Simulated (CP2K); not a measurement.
Two runs for the C K edge of fluorobenzene. Run A: CP2K XAS_TDP, all-electron GAPW, PBEh(45%), aug-cc-pVDZ, TDA, no relativity. Run B differs in one setting.

First lines with a strength over 0.0015. A:

| atom | energy (eV) | states | strength, one atom |
| --- | --- | --- | --- |
| C2 (bonded to 2 C and F) | 283.59 | 1 | 0.0607 |
|  | 286.15 | 1 | 0.0466 |
|  | 287.94 | 1 | 0.0021 |
|  | 288.69 | 1 | 0.0019 |
|  | 289.02 | 1 | 0.0047 |
| C3 (bonded to 2 C and H), 2 alike | 281.55 | 1 | 0.0494 |
|  | 284.52 | 1 | 0.0113 |
|  | 285.44 | 1 | 0.0029 |
|  | 286.26 | 1 | 0.0035 |
|  | 287.30 | 1 | 0.0031 |
| C4 (bonded to 2 C and H), 2 alike | 281.44 | 1 | 0.0535 |
|  | 284.46 | 1 | 0.0111 |
|  | 286.25 | 1 | 0.0041 |
|  | 286.63 | 1 | 0.0017 |
|  | 287.28 | 1 | 0.0071 |
| C5 (bonded to 2 C and H) | 281.57 | 1 | 0.0520 |
|  | 284.26 | 1 | 0.0107 |
|  | 285.47 | 1 | 0.0028 |
|  | 286.07 | 1 | 0.0028 |
|  | 286.30 | 1 | 0.0032 |

B:

| atom | energy (eV) | states | strength, one atom |
| --- | --- | --- | --- |
| C2 (bonded to 2 C and F) | 283.88 | 1 | 0.0608 |
|  | 286.46 | 1 | 0.0470 |
|  | 288.22 | 1 | 0.0021 |
|  | 288.98 | 1 | 0.0019 |
|  | 289.31 | 1 | 0.0048 |
| C3 (bonded to 2 C and H), 2 alike | 281.74 | 1 | 0.0497 |
|  | 284.76 | 1 | 0.0116 |
|  | 285.69 | 1 | 0.0031 |
|  | 286.48 | 1 | 0.0035 |
|  | 287.52 | 1 | 0.0033 |
| C4 (bonded to 2 C and H), 2 alike | 281.65 | 1 | 0.0537 |
|  | 284.72 | 1 | 0.0115 |
|  | 286.50 | 1 | 0.0041 |
|  | 286.88 | 1 | 0.0018 |
|  | 287.52 | 1 | 0.0074 |
| C5 (bonded to 2 C and H) | 281.74 | 1 | 0.0524 |
|  | 284.50 | 1 | 0.0111 |
|  | 285.71 | 1 | 0.0028 |
|  | 286.30 | 1 | 0.0028 |
|  | 286.54 | 1 | 0.0033 |

Q: Which was it: scalar relativity switched on, GW2X switched on, the functional, the basis?

Scalar relativity switched on. Relativity shifts all lines of an element by nearly the same amount and keeps their strengths. Against PBEh(45%) in aug-cc-pVDZ, the leading lines move by +0.29 eV (C2, to 283.88), +0.19 eV (C3, to 281.74), +0.21 eV (C4, to 281.65) and +0.17 eV (C5, to 281.74).

What the underlying runs cost (CP2K, core-level spectrum, PBEh(45%), all-electron, C6H5F, 12 atoms, basis aug-cc-pVDZ): 2 runs, 66 s each, on 4 threads of Arm Neoverse V1, shared host.

[Hosts, paths, dates, database ids (printed as entryN), source tags and the programs' standing remarks are cut or masked in the printed files.]
